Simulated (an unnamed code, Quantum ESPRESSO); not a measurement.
# Evanescent states of CsPbBr3, cubic perovskite type, lattice constant set to 5.88 Å, part 3 of 4

Aim: how fast states decay in the gap of CsPbBr3, cubic perovskite type, lattice constant set to 5.88 Å.

Quantum ESPRESSO 7.5; plane-wave DFT, PBE, GBRV ultrasoft pseudopotentials; cross-check by the unnamed code with PAW datasets.

So far. Step 2 (SCF with pw.x): The run needed 8 iterations to bring the estimated error under 1e-09 Ry.

## (3) Complex band structure (continued)

Level of this step: complex band structure by pwcond; plane-wave DFT, PBE, GBRV ultrasoft pseudopotentials (Quantum ESPRESSO).

K across = (1/2, 1/2) in the cell's reciprocal vectors; values within 0.0025 1/Å of each other count once, columns are sorted by size at each energy, a dash where no further value was kept. The Im kz of the slowest decaying states by energy, zero at the highest filled level of the SCF mesh:

```
energy (eV)  decay 1 (Å⁻¹)  decay 2 (Å⁻¹)  decay 3 (Å⁻¹)
      -1.92          0.139          0.495          0.784
      -1.76           0.17          0.515          0.606
      -1.60          0.112          0.197          0.519
      -1.44          0.208          0.225          0.545
      -1.28          0.258          0.261          0.556
      -1.12          0.298          0.304          0.565
      -0.96          0.324          0.381          0.499
      -0.64          0.357          0.584          0.597
      -0.48          0.367          0.588          0.655
      -0.32          0.372           0.59          0.691
      -0.16          0.374          0.592          0.715
       0.00          0.006          0.373          0.593
       0.16           0.07          0.369          0.592
       0.32          0.088          0.362          0.591
       0.48          0.097          0.351          0.589
       0.64            0.1          0.336          0.586
       0.80          0.099          0.318          0.582
       0.96          0.094          0.294          0.578
       1.12          0.085          0.262          0.572
       1.44          0.049           0.15          0.559
       1.60          0.551           0.72          0.799
       1.76          0.542           0.71          0.785
       1.92          0.532            0.7          0.771
       2.08          0.522          0.688          0.756
       2.24          0.164           0.51          0.675
       2.40          0.235          0.497          0.662
       2.56          0.283          0.483          0.647
       2.72          0.321          0.468          0.632
       2.88          0.352          0.451          0.615
       3.04           0.38          0.433          0.597
       3.20          0.406          0.413          0.579
       3.52          0.367          0.463          0.538
       3.68           0.34          0.515          0.582
       3.84          0.309          0.491          0.512
       4.00          0.273          0.465          0.508
       4.16           0.23          0.437          0.496
       4.32          0.173          0.406          0.461
       4.48          0.078          0.372          0.421
```

K across = (1/4, 0) in the cell's reciprocal vectors; values within 0.0025 1/Å of each other count once, columns are sorted by size at each energy, a dash where no further value was kept. Table of Im kz of the slowest decaying states by energy, zero at the highest filled level of the SCF mesh:

```
energy (eV)  decay 1 (Å⁻¹)  decay 2 (Å⁻¹)  decay 3 (Å⁻¹)
      -1.92          0.286          0.303          0.472
      -1.60          0.414          0.428          0.583
      -1.28          0.502           0.51          0.639
      -0.96          0.106          0.549           0.57
      -0.64          0.139          0.581          0.608
      -0.32          0.157          0.602          0.631
      -0.16          0.163          0.609          0.638
       0.00          0.167          0.615           0.63
       0.16           0.17          0.615          0.619
       0.48          0.171          0.589          0.624
       0.80          0.166          0.564          0.623
       1.12          0.158          0.538          0.619
       1.44          0.143           0.51          0.611
       1.76          0.121          0.479          0.599
       2.08          0.085          0.443          0.577
       2.40          0.402          0.544           0.56
       2.72          0.351          0.507          0.536
       2.88          0.322          0.486          0.522
       3.20          0.246          0.441           0.45
       3.52          0.108          0.326          0.389
       3.84          0.009          0.324          0.418
       4.16          0.065          0.237          0.367
       4.48          0.085          0.147          0.322
```

## (4) Complex band structure

cbs.w.in

```
&inputcond
  outdir = './out'
  prefixl = 'scf'
  band_file = 'cbs.w'
  ikind = 0
  ewind = 1.0
  epsproj = 1e-05
  nz1 = 7
  energy0 = 4.48
  denergy = -0.16
/
4
  0.00000000 0.00000000 1.00000000
  0.50000000 0.00000000 1.00000000
  0.50000000 0.50000000 1.00000000
  0.25000000 0.00000000 1.00000000
41
```

On the command line:

```bash
> OMP_NUM_THREADS=1 mpirun -n 2 pwcond.x -in cbs.w.in > cbs.w.out
```

Output:

```text
[banner, memory and clock lines left out]
Program PWCOND v.7.5 starts
[citation notice left out]

[...]
./out/scf.save/

[...]
negative rho (up, down):  1.361E-02 0.000E+00
     Reading collected, re-writing distributed wavefunctions

===== INPUT FILE containing the left lead =====

     GEOMETRY:

     lattice parameter (alat)  =      11.1116  a.u.
     the volume                =    1371.9193 (a.u.)^3
     the cross section         =     123.4674 (a.u.)^2
     l of the unit cell        =       1.0000 (alat)
     number of atoms/cell      =            5
     number of atomic types    =            3

     crystal axes: (cart. coord. in units of alat)
               a(1) = (  1.0000  0.0000  0.0000 )
               a(2) = (  0.0000  1.0000  0.0000 )
               a(3) = (  0.0000  0.0000  1.0000 )

   Cartesian axes

     site n.     atom                  positions (alat units)
          1        Cs     tau(  1)=(  0.0000  0.0000  1.0000  )
          2        Br     tau(  2)=(  0.5000  0.5000  1.0000  )
          3        Pb     tau(  3)=(  0.5000  0.5000  0.5000  )
          4        Br     tau(  4)=(  0.5000  0.0000  0.5000  )
          5        Br     tau(  5)=(  0.0000  0.5000  0.5000  )

     nr1s                      =           45
     nr2s                      =           45
     nr3s                      =           45
     nr1sx                     =           45
     nr2sx                     =           45
     nr3sx                     =           45
     nr1                       =           54
     nr2                       =           54
     nr3                       =           54
     nr1x                      =           54
     nr2x                      =           54
     nr3x                      =           54

 _______________________________
  Radii of nonlocal spheres:

     type       ibeta     ang. mom.          radius (alat units)
       Cs         1         0                    0.2085
       Cs         2         0                    0.2085
       Cs         3         1                    0.2085
       Cs         4         1                    0.2085
       Cs         5         2                    0.2085
       Cs         6         2                    0.2085
       Br         1         0                    0.1810
       Br         2         0                    0.1810
       Br         3         1                    0.1810
       Br         4         1                    0.1810
       Br         5         2                    0.1810
       Br         6         2                    0.1810
       Pb         1         0                    0.2091
       Pb         2         0                    0.2091
       Pb         3         1                    0.2091
       Pb         4         1                    0.2091
       Pb         5         2                    0.2091
       Pb         6         2                    0.2091
----- General information -----

----- Complex band structure calculation -----

     nrx                       =           45
     nry                       =           45
     nz1                       =            7

     energy0               =         4.5E+00
     denergy               =        -1.6E-01
     nenergy               =         41
     ecut2d                =         4.0E+01
     ewind                 =         1.0E+00
     epsproj               =         1.0E-05

     number of k_|| points=    4
                       cryst. coord.
        k(    1) = (   0.0000000   0.0000000), wk =   0.2500000
        k(    2) = (   0.5000000   0.0000000), wk =   0.2500000
        k(    3) = (   0.5000000   0.5000000), wk =   0.2500000
        k(    4) = (   0.2500000   0.0000000), wk =   0.2500000
----- Information about left lead -----

     nocros                   =           36
     noins                    =           54
     norb                     =          126
     norbf                    =          126
     nrz                      =           45

      iorb      type   ibeta   ang. mom.   m       position (alat)
        1        1       1        0        1   taunew(   1)=(  0.0000  0.0000  0.0000)
        2        1       2        0        1   taunew(   2)=(  0.0000  0.0000  0.0000)
[...]
126        2       6        2        5   taunew( 126)=(  0.5000  0.5000  1.0000)
 ngper, shell number =          401          54
 ngper, n2d =          401         284
---  E-Ef =    4.4800000  k =    0.0000000   0.0000000
---  ie =          1  ik =          1
 Nchannels of the left tip =           99
 Right moving states:
   k1(2pi/a)   k2(2pi/a)   E-Ef (eV)
   0.0495494   0.0000000   4.4800000
  -0.0561973  -0.0000000   4.4800000
   0.0642376   0.0000000   4.4800000
  -0.0713687   0.0000000   4.4800000
   0.1313043   0.0000000   4.4800000
   0.1699329  -0.0000000   4.4800000
   0.1852870  -0.0000000   4.4800000
   0.2180662   0.0000000   4.4800000
   0.2210488   0.0000000   4.4800000
   0.2370650  -0.0000000   4.4800000
   0.2630889   0.0000000   4.4800000
   0.2710470   0.0000000   4.4800000
   0.2962916   0.0000000   4.4800000
   0.3061674   0.0000000   4.4800000
   0.3172847  -0.0000000   4.4800000
   0.3253968  -0.0000000   4.4800000
   0.3310828   0.0000000   4.4800000
   0.3421939  -0.0000000   4.4800000
   0.3477630  -0.0000000   4.4800000
   0.3542061   0.0000000   4.4800000
   0.3562103  -0.0000000   4.4800000
   0.3599789  -0.0000000   4.4800000
   0.3633538  -0.0000000   4.4800000
   0.3662884  -0.0000000   4.4800000
   0.3676599   0.0000000   4.4800000
   0.3692697   0.0000000   4.4800000
   0.3717489   0.0000000   4.4800000
   0.3725033   0.0000000   4.4800000
   0.3741314   0.0000000   4.4800000
   0.3753177   0.0000000   4.4800000
   0.3764905  -0.0000000   4.4800000
   0.3768150  -0.0000000   4.4800000
   0.3769619   0.0000000   4.4800000
   0.3772049   0.0000000   4.4800000
   0.3776102  -0.0000000   4.4800000
   0.3778672   0.0000000   4.4800000
   0.3783542   0.0000000   4.4800000
   0.3785752  -0.0000000   4.4800000
   0.3790039   0.0000000   4.4800000
   0.3790927  -0.0000000   4.4800000
   0.3791732  -0.0000000   4.4800000
   0.3794291   0.0000000   4.4800000
   0.3794528  -0.0000000   4.4800000
   0.3794852  -0.0000000   4.4800000
   0.3796795  -0.0000000   4.4800000
   0.3797087   0.0000000   4.4800000
   0.3797317   0.0000000   4.4800000
   0.3797796  -0.0000000   4.4800000
   0.3798053   0.0000000   4.4800000
   0.3798373  -0.0000000   4.4800000
   0.3798609   0.0000000   4.4800000
   0.3798680  -0.0000000   4.4800000
   0.3798884   0.0000000   4.4800000
   0.3799017   0.0000000   4.4800000
   0.3799195  -0.0000000   4.4800000
   0.3799265  -0.0000000   4.4800000
[...]
0.3665487   0.0000000   4.3200000
   0.3665487   0.0000000   4.3200000
   0.3665491   0.0000000   4.3200000
   0.3665491   0.0000000   4.3200000
   0.3665491   0.0000000   4.3200000
   0.3665491   0.0000000   4.3200000
   0.3665491   0.0000000   4.3200000
   0.3665491   0.0000000   4.3200000
   0.3665491   0.0000000   4.3200000
   0.3665491   0.0000000   4.3200000
   0.3665491   0.0000000   4.3200000
   0.3665491   0.0000000   4.3200000
   0.3665491   0.0000000   4.3200000
   0.3665491   0.0000000   4.3200000
   0.3665491   0.0000000   4.3200000
   0.3665491   0.0000000   4.3200000
   0.3665491   0.0000000   4.3200000
   0.3665491   0.0000000   4.3200000
   0.3665491   0.0000000   4.3200000
   0.3665491   0.0000000   4.3200000
   0.3665491   0.0000000   4.3200000
   0.3665491   0.0000000   4.3200000
   0.3665491   0.0000000   4.3200000
   0.3665491   0.0000000   4.3200000
   0.3665491   0.0000000   4.3200000
   0.3665491   0.0000000   4.3200000
   0.3665491   0.0000000   4.3200000
   0.3665491   0.0000000   4.3200000
   0.3665491   0.0000000   4.3200000
   0.3665491   0.0000000   4.3200000
   0.3665491   0.0000000   4.3200000
   0.4139736   0.0000000   4.3200000
  -0.4539362   0.0000000   4.3200000
 Left moving states:
   k1(2pi/a)   k2(2pi/a)   E-Ef (eV)
  -0.0317658   0.0000000   4.3200000
  -0.0468092   0.0000000   4.3200000
   0.0759009   0.0000000   4.3200000
   0.0914280  -0.0000000   4.3200000
  -0.1149210  -0.0000000   4.3200000
  -0.1541013   0.0000000   4.3200000
  -0.1600763   0.0000000   4.3200000
  -0.1696633   0.0000000   4.3200000
  -0.1820117   0.0000000   4.3200000
  -0.2028712  -0.0000000   4.3200000
  -0.2221079   0.0000000   4.3200000
  -0.2484439   0.0000000   4.3200000
   0.2484625   0.0000000   4.3200000
  -0.2564951   0.0000000   4.3200000
  -0.2820267   0.0000000   4.3200000
  -0.2920111   0.0000000   4.3200000
  -0.3032496  -0.0000000   4.3200000
  -0.3114483  -0.0000000   4.3200000
  -0.3171945  -0.0000000   4.3200000
  -0.3284210   0.0000000   4.3200000
  -0.3340488  -0.0000000   4.3200000
  -0.3405580   0.0000000   4.3200000
  -0.3425823   0.0000000   4.3200000
  -0.3463889   0.0000000   4.3200000
  -0.3497981   0.0000000   4.3200000
  -0.3527621   0.0000000   4.3200000
  -0.3541474   0.0000000   4.3200000
  -0.3557732  -0.0000000   4.3200000
  -0.3582771  -0.0000000   4.3200000
  -0.3590387  -0.0000000   4.3200000
  -0.3606830  -0.0000000   4.3200000
  -0.3618811  -0.0000000   4.3200000
  -0.3630655   0.0000000   4.3200000
  -0.3633932   0.0000000   4.3200000
  -0.3635416  -0.0000000   4.3200000
  -0.3637869  -0.0000000   4.3200000
  -0.3641963   0.0000000   4.3200000
  -0.3644558  -0.0000000   4.3200000
  -0.3649475   0.0000000   4.3200000
  -0.3651708   0.0000000   4.3200000
  -0.3656037   0.0000000   4.3200000
  -0.3656933   0.0000000   4.3200000
  -0.3657746  -0.0000000   4.3200000
  -0.3660330   0.0000000   4.3200000
  -0.3660570  -0.0000000   4.3200000
  -0.3660897  -0.0000000   4.3200000
  -0.3662859  -0.0000000   4.3200000
  -0.3663154   0.0000000   4.3200000
  -0.3663387   0.0000000   4.3200000
  -0.3663870   0.0000000   4.3200000
  -0.3664129  -0.0000000   4.3200000
  -0.3664452  -0.0000000   4.3200000
  -0.3664691  -0.0000000   4.3200000
  -0.3664762   0.0000000   4.3200000
  -0.3664969  -0.0000000   4.3200000
  -0.3665102  -0.0000000   4.3200000
  -0.3665282  -0.0000000   4.3200000
  -0.3665353   0.0000000   4.3200000
  -0.3665396  -0.0000000   4.3200000
  -0.3665404  -0.0000000   4.3200000
  -0.3665432  -0.0000000   4.3200000
  -0.3665452   0.0000000   4.3200000
  -0.3665459  -0.0000000   4.3200000
  -0.3665466  -0.0000000   4.3200000
  -0.3665474   0.0000000   4.3200000
  -0.3665477   0.0000000   4.3200000
  -0.3665479  -0.0000000   4.3200000
  -0.3665483   0.0000000   4.3200000
  -0.3665488   0.0000000   4.3200000
  -0.3665488   0.0000000   4.3200000
  -0.3665489   0.0000000   4.3200000
  -0.3665491   0.0000000   4.3200000
  -0.3665491   0.0000000   4.3200000
  -0.3665491   0.0000000   4.3200000
  -0.3665491   0.0000000   4.3200000
  -0.3665491   0.0000000   4.3200000
  -0.3665491   0.0000000   4.3200000
  -0.3665491   0.0000000   4.3200000
  -0.3665491   0.0000000   4.3200000
  -0.3665491   0.0000000   4.3200000
  -0.3665491   0.0000000   4.3200000
  -0.3665491   0.0000000   4.3200000
  -0.3665491   0.0000000   4.3200000
  -0.3665491   0.0000000   4.3200000
  -0.3665491   0.0000000   4.3200000
  -0.3665491   0.0000000   4.3200000
  -0.3665491   0.0000000   4.3200000
  -0.3665491   0.0000000   4.3200000
  -0.3665491   0.0000000   4.3200000
  -0.3665491   0.0000000   4.3200000
  -0.3665491   0.0000000   4.3200000
  -0.3665491   0.0000000   4.3200000
  -0.3665491   0.0000000   4.3200000
  -0.3665491   0.0000000   4.3200000
  -0.3665491   0.0000000   4.3200000
  -0.3665491   0.0000000   4.3200000
  -0.3665491   0.0000000   4.3200000
  -0.3665491   0.0000000   4.3200000
  -0.3665491   0.0000000   4.3200000
  -0.3665491   0.0000000   4.3200000
  -0.4139736   0.0000000   4.3200000
   0.4539362  -0.0000000   4.3200000
[... further energies and points left out ...]
---  E-Ef =   -1.7600000  k =    0.2500000   0.0000000
---  ie =         40  ik =          4
 Nchannels of the left tip =           17
 Right moving states:
   k1(2pi/a)   k2(2pi/a)   E-Ef (eV)
   0.2188834  -0.0000000  -1.7600000
  -0.3145221  -0.0000000  -1.7600000
  -0.3145221  -0.0000000  -1.7600000
  -0.3145221  -0.0000000  -1.7600000
  -0.3145221  -0.0000000  -1.7600000
  -0.3145221  -0.0000000  -1.7600000
  -0.3145221  -0.0000000  -1.7600000
  -0.3148307  -0.0000000  -1.7600000
  -0.3152995  -0.0000000  -1.7600000
   0.3155138  -0.0000000  -1.7600000
  -0.3169790   0.0000000  -1.7600000
  -0.3200448  -0.0000000  -1.7600000
  -0.3243434  -0.0000000  -1.7600000
  -0.3291266   0.0000000  -1.7600000
  -0.3326699  -0.0000000  -1.7600000
  -0.3500949  -0.0000000  -1.7600000
  -0.4115826  -0.0000000  -1.7600000
 Left moving states:
   k1(2pi/a)   k2(2pi/a)   E-Ef (eV)
  -0.2188834  -0.0000000  -1.7600000
   0.3145221  -0.0000000  -1.7600000
   0.3145221  -0.0000000  -1.7600000
   0.3145221  -0.0000000  -1.7600000
   0.3145221  -0.0000000  -1.7600000
   0.3145221  -0.0000000  -1.7600000
   0.3145221  -0.0000000  -1.7600000
   0.3148307  -0.0000000  -1.7600000
   0.3152995  -0.0000000  -1.7600000
  -0.3155138  -0.0000000  -1.7600000
   0.3169790   0.0000000  -1.7600000
   0.3200448   0.0000000  -1.7600000
   0.3243434   0.0000000  -1.7600000
   0.3291266  -0.0000000  -1.7600000
   0.3326699  -0.0000000  -1.7600000
   0.3500949  -0.0000000  -1.7600000
   0.4115826   0.0000000  -1.7600000

---  E-Ef =   -1.9200000  k =    0.2500000   0.0000000
---  ie =         41  ik =          4
 Nchannels of the left tip =           18
 Right moving states:
   k1(2pi/a)   k2(2pi/a)   E-Ef (eV)
   0.1054873  -0.0000000  -1.9200000
   0.2200687  -0.0000000  -1.9200000
   0.2500222  -0.0000000  -1.9200000
  -0.3418954   0.0000000  -1.9200000
  -0.3418954   0.0000000  -1.9200000
  -0.3418954   0.0000000  -1.9200000
  -0.3418954   0.0000000  -1.9200000
  -0.3418954   0.0000000  -1.9200000
  -0.3418954   0.0000000  -1.9200000
  -0.3422169  -0.0000000  -1.9200000
  -0.3427053  -0.0000000  -1.9200000
  -0.3444551   0.0000000  -1.9200000
  -0.3476500  -0.0000000  -1.9200000
  -0.3521317  -0.0000000  -1.9200000
  -0.3571218   0.0000000  -1.9200000
  -0.3608202  -0.0000000  -1.9200000
  -0.3790386   0.0000000  -1.9200000
  -0.4437122   0.0000000  -1.9200000
 Left moving states:
   k1(2pi/a)   k2(2pi/a)   E-Ef (eV)
  -0.1054873  -0.0000000  -1.9200000
  -0.2200687  -0.0000000  -1.9200000
  -0.2500222  -0.0000000  -1.9200000
   0.3418954  -0.0000000  -1.9200000
   0.3418954  -0.0000000  -1.9200000
   0.3418954  -0.0000000  -1.9200000
   0.3418954  -0.0000000  -1.9200000
   0.3418954  -0.0000000  -1.9200000
   0.3418954  -0.0000000  -1.9200000
   0.3422169  -0.0000000  -1.9200000
   0.3427053   0.0000000  -1.9200000
   0.3444551  -0.0000000  -1.9200000
   0.3476500  -0.0000000  -1.9200000
   0.3521317  -0.0000000  -1.9200000
   0.3571218   0.0000000  -1.9200000
   0.3608202  -0.0000000  -1.9200000
   0.3790386  -0.0000000  -1.9200000
   0.4437122  -0.0000000  -1.9200000

[...]
```

The run finished, but its numbers are not taken as the system's. The fault: channel counts that the second code doesn't bear out, a failure of the reduced basis or of the integration along z.

(Continued in part 4 of 4.)

[Logs are printed without paths, hosts, clocks, repeated set-up lines and the standing remarks that a program may print on its own settings, such as how far it seeks lower states.]

[Hosts, paths, dates, database ids (printed as entryN), source tags and the programs' standing remarks are cut or masked in the printed files.]

[Maps of the electrostatic potential energy from the unnamed code leave out the sawtooth potential of an applied field or a dipole correction, so their vacuum need not be flat; planar profiles and work functions include it.]
